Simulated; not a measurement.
Computed results, one entry a study.

```xyz
17
Lattice="5.733 0.000 0.000 1.911 5.405 0.000 0.000 0.000 26.729" Properties=species:S:1:pos:R:3 subject="Simulated STM of Ta(110)-(2x2)-Te, hollow site" method="plane-wave DFT, LDA, built-in PAW; Tersoff-Hamann images (and 3 further levels or steps)" program="unnamed code" settings_of_one_run="cutoff 420 eV, 12×12×1 k-mesh, Fermi-Dirac occupations, smearing width 0.05 eV, surface Ta(110)-(2x2)-Te, hollow site, biases (-0.05, -0.4, -1.2, 0.05, 0.4, 1.2) V, heights (2.5, 4) Å, PAW set soft 2" cost="6 runs, 23 min in all on 4 threads of Arm Neoverse V1, shared host (the runs of this entry)" notes="The program’s warnings: xc potential rough in thin density. Windows of 0.1 eV or less hold few states of the mesh, so their images are sensitive to sampling. The in-plane cell was held at the value typed in, not relaxed. Spin-orbit coupling is left out, which matters for the bands of elements this heavy." work_function="4.90 eV" filled_states_sample_bias_minus_0p05_v_setpoint_the_mean_density_at_2p5_a="corrugation 1.1 Å, highest over Te" filled_states_sample_bias_minus_0p05_v_setpoint_the_mean_density_at_4_a="corrugation 0.89 Å, highest over Te" filled_states_sample_bias_minus_0p4_v_setpoint_the_mean_density_at_2p5_a="corrugation 1.3 Å, highest over Te" filled_states_sample_bias_minus_0p4_v_setpoint_the_mean_density_at_4_a="corrugation 1.0 Å, highest over Te" filled_states_sample_bias_minus_1p2_v_setpoint_the_mean_density_at_2p5_a="corrugation 1.4 Å, highest over Te" filled_states_sample_bias_minus_1p2_v_setpoint_the_mean_density_at_4_a="corrugation 1.0 Å, highest over Te" empty_states_sample_bias_plus_0p05_v_setpoint_the_mean_density_at_2p5_a="corrugation 0.91 Å, highest over Te" empty_states_sample_bias_plus_0p05_v_setpoint_the_mean_density_at_4_a="corrugation 0.64 Å, highest over Te" empty_states_sample_bias_plus_0p4_v_setpoint_the_mean_density_at_2p5_a="corrugation 1.0 Å, highest over Te" empty_states_sample_bias_plus_0p4_v_setpoint_the_mean_density_at_4_a="corrugation 0.69 Å, highest over Te" empty_states_sample_bias_plus_1p2_v_setpoint_the_mean_density_at_2p5_a="corrugation 0.99 Å, highest over Te" empty_states_sample_bias_plus_1p2_v_setpoint_the_mean_density_at_4_a="corrugation 0.74 Å, highest over Te"
Ta    0.000    0.000    8.500
Ta    0.956    2.703    8.500
Ta    2.867    0.000    8.500
Ta    3.822    2.703    8.500
Ta    1.911    1.351   10.841
Ta    2.867    4.054   10.841
Ta    4.778    1.351   10.841
Ta    5.733    4.054   10.841
Ta   -0.001   -0.001   13.037
Ta    0.954    2.702   13.105
Ta    2.865   -0.001   13.105
Ta    3.821    2.702   13.125
Ta    1.941    1.372   15.281
Ta    2.778    4.175   15.282
Ta    4.862    1.227   15.282
Ta    5.698    4.029   15.281
Te    3.816    2.699   17.339
```

[Logs are printed without paths, hosts, clocks, repeated set-up lines and the standing remarks that a program may print on its own settings, such as how far it seeks lower states.]

[Hosts, paths, dates, database ids (printed as entryN), source tags and the programs' standing remarks are cut or masked in the printed files.]
